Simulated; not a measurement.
**W(100) / 3 × (3 Nb(100), 3 W(100)) / W(100): do interface resistances add?**

Aim: resistance against the number of bilayers, first W(100) / 3 × (3 Nb(100), 3 W(100)) / W(100).

Main program and level: unnamed code; plane-wave DFT, PBE, PAW files; ballistic transport by layer matching (Landauer), zero bias; PAW set soft_1.

## 1. Starting point

The cell holds 26 atoms: 17 W and 9 Nb. Cell: a = 3.165 Å, b = 3.165 Å, c = 43.139 Å, α = 90.0°, β = 90.0°, γ = 90.0°. It derives from W and Nb. Regions: lead, 11 atoms (11 W); films, 15 atoms (9 Nb and 6 W). The structure is stacked along c, and the current runs across the ab planes.

## 2. With 3 films

The film is laid into the lead at the lead's in-plane lattice, and the cell closes on the lead's own image. The mesh across the current, 24×24, is finer than the density's, because channels open and close sharply across the zone. Energies from -1 to 1 eV in steps of 0.036 eV cover the slope of the Fermi function at 300 K, so the program can form a conductance.

input.yaml reads:

```yaml
crystal:
  lattice:
    - [3.1648, 0.0, 0.0]
    - [0.0, 3.1648, 0.0]
    - [0.0, 0.0, 43.1393312445]
  atoms:
    - { symbol: W, position: [0.0, 0.0, 0.0183405718] }
    - { symbol: W, position: [0.5, 0.5, 0.0550217153] }
    - { symbol: W, position: [0.0, 0.0, 0.0917028588] }
    - { symbol: W, position: [0.5, 0.5, 0.1283840023] }
    - { symbol: W, position: [0.0, 0.0, 0.1650651458] }
    - { symbol: Nb, position: [0.5, 0.5, 0.2043179709] }
    - { symbol: Nb, position: [0.0, 0.0, 0.2461424776] }
    - { symbol: Nb, position: [0.5, 0.5, 0.2879669843] }
    - { symbol: W, position: [0.0, 0.0, 0.3272198094] }
    - { symbol: W, position: [0.5, 0.5, 0.3639009529] }
    - { symbol: W, position: [0.0, 0.0, 0.4005820964] }
    - { symbol: Nb, position: [0.5, 0.5, 0.4398349215] }
    - { symbol: Nb, position: [0.0, 0.0, 0.4816594282] }
    - { symbol: Nb, position: [0.5, 0.5, 0.523483935] }
    - { symbol: W, position: [0.0, 0.0, 0.5627367601] }
    - { symbol: W, position: [0.5, 0.5, 0.5994179036] }
    - { symbol: W, position: [0.0, 0.0, 0.6360990471] }
    - { symbol: Nb, position: [0.5, 0.5, 0.6753518722] }
    - { symbol: Nb, position: [0.0, 0.0, 0.7171763789] }
    - { symbol: Nb, position: [0.5, 0.5, 0.7590008856] }
    - { symbol: W, position: [0.0, 0.0, 0.7982537107] }
    - { symbol: W, position: [0.5, 0.5, 0.8349348542] }
    - { symbol: W, position: [0.0, 0.0, 0.8716159977] }
    - { symbol: W, position: [0.5, 0.5, 0.9082971412] }
    - { symbol: W, position: [0.0, 0.0, 0.9449782847] }
    - { symbol: W, position: [0.5, 0.5, 0.9816594282] }
kpoints:
  mp_grid: { grid: [12, 12, 1] }
hamiltonian:
  xc: pbe
  pseudopotentials: { kind: paw, paw: { folder: soft_1 } }
scf:
  occupations: { method: fermi_dirac, width: 0.1 }
output:
  transmission: { leads: [[0, 1]], kmesh: [24, 24], e_range: [-1.0, 1.0], de: 0.036 }
  write_potential: true
  write_density: true
  volumetric_format: npy
  elf: true
```

Launch:

```
dft run input.yaml --threads 4 --pin off --max-ram 8192MiB --backend cpu --events-out ev --progress --plain --runs-dir out
```

Numbers of over 12 decimals in the logs are rounded to 6 here.

What it wrote:

```text
Engine: dft, x86_64-unknown-linux-gnu
Pseudopotentials: kind: paw
Pseudopotential: W, paw, valence charge 14, recommended cutoff 420 eV (normal), soft_1/W.paw
Pseudopotential: Nb, paw, valence charge 13, recommended cutoff 420 eV (normal), soft_1/Nb.paw
Functional definition: PBE
  parameter kappa = 0.804
  parameter beta = 0.066725
  exchange = pbe_x(kappa = kappa, mu = beta*pi^2/3)
  correlation = pbe_c(beta = beta)
Crystal: 26 atoms, lattice volume = 432.082 Å³
Basis set: ecut = 420 eV, 8513 PW (Γ)
Bands: 213, of which v1, the nominal top of the filled ones, is band 178 counted from 1 (177 counted from 0)
Symmetry: 16 space group operations
Space group: P4/mmm (ITA 123), of the structure as read, at distance tolerance 7.6e-5 Å
k-points: 28 of 144
Non-local potential: W, projectors of the file, l = 0: 3, l = 1: 2, l = 2: 2, l = 3: 1
Non-local potential: Nb, projectors of the file, l = 0: 3, l = 1: 2, l = 2: 2, l = 3: 1
PAW form: soft (Blöchl's): semilocal exchange-correlation on the pseudo side does not see the compensation charge
PAW one-centre angular grid: W, 590 points (default); XC on 64 Gauss nodes
PAW one-centre angular grid: Nb, 590 points (default); XC on 64 Gauss nodes
Initial density: superposition of atomic densities (chi_scale 0.1, normalization cell, long waves of neutral atoms (reshape's long-wave potential 48.37 eV rms, cloud 3.26 Å wide))
Initial wavefunctions: pseudopotential atomic-orbital guess
Functional: x = pbe(κ = 0.804, μ = 0.219515), c = pbe(β = 0.066725)
SCF iter   1: F=—  HF=-217614.483655 eV  |F-HF|=—  |Δ(HF+E_count)|=         —  Δρ=1.82e-1  dr2=2.74e3  ethr=3.10e-3  ⟨swp⟩=6.5  Hψ=23987  notcnv=0  defer=2
preconditioner: auto → Kerker (q_TF=auto, 2.640 Å⁻¹)  [metal: Δε(μ)=0.010 eV  Ē_g=4.850 eV  σ=0.100 eV  W_gap=0.03  n_scr=128 (ndim 8)  ℏωp=21.7 eV  f_vac=0.000  D(μ)=23.69/eV (n_scr^D=250)]
SCF iter   2: F=—  HF=-217562.087977 eV  |F-HF|=—  |Δ(HF+E_count)|=    5.24e1  Δρ=9.98e-2  dr2=9.83e2  ethr=3.10e-3  ⟨swp⟩=3.6  Hψ=10309  notcnv=0  defer=47
SCF iter   3: F=—  HF=-217534.667600 eV  |F-HF|=—  |Δ(HF+E_count)|=    2.74e1  Δρ=2.89e-2  dr2=1.70e2  ethr=3.10e-3  ⟨swp⟩=5.5  Hψ=15313  notcnv=0  defer=85
SCF iter   4: F=—  HF=-217532.064015 eV  |F-HF|=—  |Δ(HF+E_count)|=    2.60e0  Δρ=1.02e-2  dr2=2.52e0  ethr=3.10e-3  ⟨swp⟩=4.7  Hψ=11355  notcnv=0  defer=102
SCF iter   5: F=—  HF=-217531.928807 eV  |F-HF|=—  |Δ(HF+E_count)|=   1.35e-1  Δρ=1.77e-3  dr2=1.48e0  ethr=7.11e-4  ⟨swp⟩=3.3  Hψ=7894  notcnv=0  defer=82
SCF iter   6: F=—  HF=-217531.920740 eV  |F-HF|=—  |Δ(HF+E_count)|=   8.07e-3  Δρ=8.15e-4  dr2=2.09e-1  ethr=4.18e-4  ⟨swp⟩=1.4  Hψ=6461  notcnv=0  defer=78
SCF iter   7: F=—  HF=-217531.919393 eV  |F-HF|=—  |Δ(HF+E_count)|=   1.35e-3  Δρ=5.14e-4  dr2=4.26e-2  ethr=5.89e-5  ⟨swp⟩=1.5  Hψ=6297  notcnv=0  defer=72
SCF iter   8: F=—  HF=-217531.918777 eV  |F-HF|=—  |Δ(HF+E_count)|=   6.16e-4  Δρ=2.52e-4  dr2=9.71e-3  ethr=1.20e-5  ⟨swp⟩=1.0  Hψ=5944  notcnv=0  defer=71
SCF iter   9: F=—  HF=-217531.918628 eV  |F-HF|=—  |Δ(HF+E_count)|=   1.50e-4  Δρ=6.75e-5  dr2=6.82e-4  ethr=2.73e-6  ⟨swp⟩=1.0  Hψ=5892  notcnv=0  defer=71
SCF iter  10: F=—  HF=-217531.918607 eV  |F-HF|=—  |Δ(HF+E_count)|=   2.06e-5  Δρ=8.90e-6  dr2=8.32e-6  ethr=1.92e-7  ⟨swp⟩=1.3  Hψ=5917  notcnv=0  defer=71
SCF iter  11: F=—  HF=-217531.918543 eV  |F-HF|=—  |Δ(HF+E_count)|=   6.44e-5  Δρ=3.17e-6  dr2=4.77e-7  ethr=2.34e-9  ⟨swp⟩=2.1  Hψ=7257  notcnv=0  defer=71
SCF iter  12: F=-217531.918542 eV  HF=-217531.918542 eV  |F-HF|=2.21e-8  |Δ(HF+E_count)|=   2.54e-8  Δρ=7.24e-7  dr2=2.31e-8  ethr=2.82e-11  ⟨swp⟩=8.7  Hψ=17920  notcnv=0
SCF 1 converged in 12 iterations: F = -217531.918542 eV  dr2 = 2.31e-8
  greatest PAW one-centre occupation: 0.999 electrons in one spin orbital (limit 2), on the W atom at site 24 (counted from 0), in its partial waves of l = 0
transmission: 667 of 6643 steps passed
transmission: 1332 of 6643 steps passed
[...]
transmission: 6643 of 6643 steps passed
SCF converged after 12 iterations
Free energy (F): -217531.918542 eV
Harris-Foulkes:  -217531.918542 eV  (|F-HF|=2.21e-8)
Internal energy: -217531.416254 eV  (E = F + TS)
E sigma→0 (E₀):  -217531.667398 eV
Entropy (-TS):   -0.502288 eV (-19.319 meV/atom)
Fermi energy:    20.562997 eV
--- Per-component energies (eV) ---
  E_band       = -2114.586084
  E_kinetic    = 10532.827288
  E_local      = -20501.582285  (includes V_loc(G=0)·N_el)
  E_nonlocal   = 418.621106
  E_hartree    = 8499.908973
  E_xc         = -6045.163987
  E_vxc        = -5742.315085  (∫ρ·V_xc dr)
  E_paw        = -173562.604827  (= ΣΔE_a)
  E_vpaw       = -3821.958482  (= ΣTr[D̂ρ^β])
  E_aug_tail   = 0.002877  (compensation charges beyond the density's cutoff)
  E_ewald      = -36873.425400
  E_smearing   = -0.502288  (= −TS)
  E_closure    = -0.000000  (closes the sum)
  Σ components = -217531.918542   (vs F -217531.918542, Δ=0.00e0)
--- Band table (eV; the first three rows and the last of 28) ---
  k-point 0: bands = [... 174 lower, 20.5418, 20.5706, 20.6023, 20.8045, 20.8045, 20.8186, 20.8186, 21.1758, ... 31 higher]
  k-point 1: bands = [... 174 lower, 20.6921, 20.7330, 20.8282, 20.8594, 20.8689, 20.9012, 21.0741, 21.0967, ... 31 higher]
  k-point 2: bands = [... 174 lower, 20.7230, 20.8294, 20.9162, 20.9262, 21.1668, 21.1675, 21.1956, 21.2299, ... 31 higher]
  k-point 27: bands = [... 174 lower, 21.1862, 21.1862, 22.1480, 22.1480, 22.3809, 22.3809, 22.6048, 22.6048, ... 31 higher]
--- Transmission ---
  basis      : 89 plane waves across, 73 finite elements along
  points     : 91, standing for a mesh of 24 x 24
  filling    : by the input's occupations and mesh, since the crystals that have channels conduct as metals do. If one of these is a semiconductor, that mesh has misplaced its level
  energies   : 56 from -1.000000 to 0.980000 eV about the Fermi level, 0.036000 eV apart; the leads are filled to 0.000000 eV, and channels, transmission and decay are at 0.008000 eV
  crystal 0  : W1, at the sites [0, 1], period 1.5824 Å, over 17.41 Å; its Hamiltonian steps by up to 3.3 meV
    offset         : up to 0.0000 Å between an atom of the period and one for which it stands
    filled         : 29.7 meV under the level at which it is neutral
    channels       : 1.232639e0 a spin
    conductance    : 9.4588e14 S/m² at 300 K; may be off by some 0.0 % by where its bands' edges are placed, 6.7 % from the k-mesh, 2.4 % from the distance to neutral
    slowest decay  : 0.0244 /Å at (0.2917, 0.2500)
  junction   : crystal 0 to crystal 0, -0.70 to 40.86 Å
    transmission   : 4.014207e-1 a spin
    conductance    : 3.0548e14 S/m² at 300 K (3.3983e14 on every other point, 3.0314e14 on every other energy)
    error estimate : 0.8 % from the energy spacing and 0.0 % from band edges of the leads and from resonances (wavevectors taken as independent; lower de), 12.2 % from the k-mesh, 3.6 % from the steps of its leads' Hamiltonians or their offsets (lay more layers), 0.2 % from the distance to neutral
    resistance     : 2.2163e-3 Ω µm² beyond half of each lead's own
```

Run time: 2.4 min. Hardware: 4 threads of AMD EPYC 9B45 (Zen 5), shared host; peak memory 3 GiB.

In the SCF lines HF is the Harris–Foulkes energy and dr2 the Hartree energy of the density residual, in eV; the loop may stop once dr2 is under the threshold and the program's other checks hold. Hψ counts applications of the Hamiltonian.

This step gave:

* free energy: -217531.9185 eV
* energy at zero smearing: -217531.6674 eV
* Fermi energy: 20.56 eV
* cell area: 10.02 Å²
* step of the lead's potential: 3.3 meV
* ballistic conductance of the lead: 9.46e14 S/m²
* estimated errors of the lead's conductance: 0, 6.7, 2.4 % (band edges, k-mesh, distance from neutral)
* lead conductance per cell: 1.223 G₀
* conductance of the junction: 3.05e14 S/m²
* junction conductance per cell: 0.3949 G₀
* estimated errors of the junction's conductance: 0.8, 0, 12.2, 3.6, 0.2 % (energy step, band edges, k-mesh, leads' steps, distance from neutral)
* area resistance that the stack adds (contact term taken off, spin by spin): 2.216 fΩ m²

Per spin. Table of transmission, zone mean by energy, zero at the Fermi level:

```tsv
energy (eV)	transmission, zone mean
-1.000	0.406
-0.964	0.409
-0.892	0.421
-0.856	0.427
-0.784	0.492
-0.748	0.518
-0.676	0.533
-0.640	0.504
-0.568	0.465
-0.532	0.463
-0.496	0.481
-0.460	0.438
-0.424	0.417
-0.352	0.384
-0.316	0.420
-0.244	0.436
-0.208	0.412
-0.136	0.403
-0.100	0.402
-0.028	0.389
0.008	0.401
0.080	0.393
0.116	0.398
0.152	0.419
0.188	0.401
0.224	0.391
0.296	0.398
0.332	0.410
0.404	0.460
0.440	0.479
0.512	0.519
0.548	0.534
0.620	0.569
0.656	0.590
0.728	0.585
0.764	0.581
0.836	0.563
0.872	0.564
0.944	0.563
0.980	0.575
```

Per spin. The open channels, zone mean, lead by energy, zero at the Fermi level:

energy (eV), open channels, zone mean, lead and a bar from the least value:
```
   -1.000       1.32 ####
   -0.928       1.30 ####
   -0.856       1.26 ###
   -0.784       1.29 ####
   -0.712       1.27 ###
   -0.676       1.27 ###
   -0.604       1.17 
   -0.532       1.19 #
   -0.460       1.17 
   -0.388       1.18 #
   -0.316       1.16 
   -0.244       1.18 #
   -0.172       1.18 #
   -0.100       1.17 
   -0.028       1.16 
    0.008       1.23 ##
    0.080       1.30 ####
    0.152       1.38 ######
    0.224       1.53 ##########
    0.296       1.60 ############
    0.368       1.75 ################
    0.440       1.86 ###################
    0.512       1.86 ###################
    0.584       1.89 ####################
    0.656       2.05 ########################
    0.692       2.09 #########################
    0.764       2.12 ##########################
    0.836       2.13 ##########################
    0.908       2.25 #############################
    0.980       2.27 ##############################
```

Transmission over k1 and k2. At 0.0080 eV from the Fermi level.

Ten even steps from '0' (0.00) to '9' (2.27):
```
884000000036963000000048
640000000000600000000004
000000000011411000000000
000000000024442000000000
000000000424342400000000
000000004242224240000000
000000043311211334000000
000000433105450133400000
100004231022222013240000
530122410204340201422103
760144215240104251244106
996443224231413242234469
760144215240104251244106
530122410204340201422103
100004231022222013240000
000000433105450133400000
000000043311211334000000
000000004242224240000000
000000000424342400000000
000000000024442000000000
000000000011411000000000
640000000000600000000004
884000000036963000000048
886000000157975100000068
```
Columns: k1 (b1) from -0.5 to 0.458; rows upwards: k2 (b2) from -0.5 to 0.458.

Open channels over k1 and k2. At 0.0080 eV from the Fermi level.

Ten even steps from '0' (0.00) to '9' (4.00):
```
552000000299999200000025
520000000227972200000002
000000000025552000000000
000000000055755000000000
000000000227772200000000
000000002255555220000000
000000022555555522000000
000000222555555522200000
522002255559995555220022
992252555599999555525229
997557555999999955575579
999577555999999955577599
997557555999999955575579
992252555599999555525229
522002255559995555220022
000000222555555522200000
000000022555555522000000
000000002255555220000000
000000000227772200000000
000000000055755000000000
000000000025552000000000
520000000227972200000002
552000000299999200000025
555000000599999500000055
```
Columns: k1 (b1) from -0.5 to 0.458; rows upwards: k2 (b2) from -0.5 to 0.458.

ELF in the ca plane at fractional y = 0.000, with atoms of W and Nb within 0.2 Å of it. It is the smooth field of the valence electrons, not physical close to the nuclei.

Ten even steps from '0' (0.16) to '9' (0.72), each cell a mean:
```
68485032177583141285681252079597025217658314
26652254236642353146642464137873146423664235
20003555420013555310024544420002444542001355
54345544553355545543456424663236642455434554
42124545541135545531145434541014543454113554
12211465312212455212213554313431245531221245
48884143168872252278871363059995036316887225
65065031173083030371381152077177025117317303
```
Columns run along c (16.0 Å, from fractional 0.00 to 0.37 of the cell), rows up along a (3.2 Å). Atoms in or near the plane, at fractional coordinates: W at (0.02, 0.00), W at (0.09, 0.00), W at (0.17, 0.00), Nb at (0.25, 0.00), W at (0.33, 0.00).

Valence density in the ca plane at fractional y = 0.000, with atoms of W and Nb within 0.2 Å of it. It is the smooth field of the valence electrons, not physical close to the nuclei.

Ten even steps from '0' (0.2 e/Å³) to '9' (5.6 e/Å³), each cell a mean:
```
38982000049961000169950000027873000004996100
13420000013420000024310000002420000001342000
00000000000000000000000000000000000000000000
00000000000000000000000000000000000000000000
00000000000000000000000000000000000000000000
01110000001100000001100000001110000000110000
26751000037741000147730000015751000003774100
49993000159972000179960000038883000015997200
```
Columns run along c (16.0 Å, from fractional 0.00 to 0.37 of the cell), rows up along a (3.2 Å). Atoms in or near the plane, at fractional coordinates: W at (0.02, 0.00), W at (0.09, 0.00), W at (0.17, 0.00), Nb at (0.25, 0.00), W at (0.33, 0.00).

Electrostatic potential energy in the ca plane at fractional y = 0.000, with atoms of W and Nb within 0.2 Å of it. With pseudopotentials it is smooth inside the atoms' cores, unlike the true potential.

Ten even steps from '0' (-26 eV) to '9' (22 eV), each cell a mean:
```
20003899610004898400016999820002799961000489
62136999852147999741248999962126899985214799
87789999987789999987789999998789999998778999
99999999999999999999999999999999999999999999
99899999999899999999999999999999999999999999
75458999975468999864579999985458999997546899
40014899730016899620027999840004899973002699
10002799510004898400005999710001799951000489
```
Columns run along c (16.0 Å, from fractional 0.00 to 0.37 of the cell; values clipped at the 3rd and 97th percentile), rows up along a (3.2 Å). Atoms in or near the plane, at fractional coordinates: W at (0.02, 0.00), W at (0.09, 0.00), W at (0.17, 0.00), Nb at (0.25, 0.00), W at (0.33, 0.00).

The lead's potential steps by 3.3 meV from period to period, small in itself. The program estimates the junction's conductance to 12 % from the k-mesh, 0.2 % from the leads' distance from neutral and 3.6 % from their steps.

By hand: 1/G − 1/G_lead = 1/0.3055 − 1/0.9459 = 2.22 fΩ m² with G in 10¹⁵ S/m².

[end of part 1 of 2]

[Logs are printed without paths, hosts, clocks, repeated set-up lines and the standing remarks that a program may print on its own settings, such as how far it seeks lower states.]

[Hosts, paths, dates, database ids (printed as entryN), source tags and the programs' standing remarks are cut or masked in the printed files.]
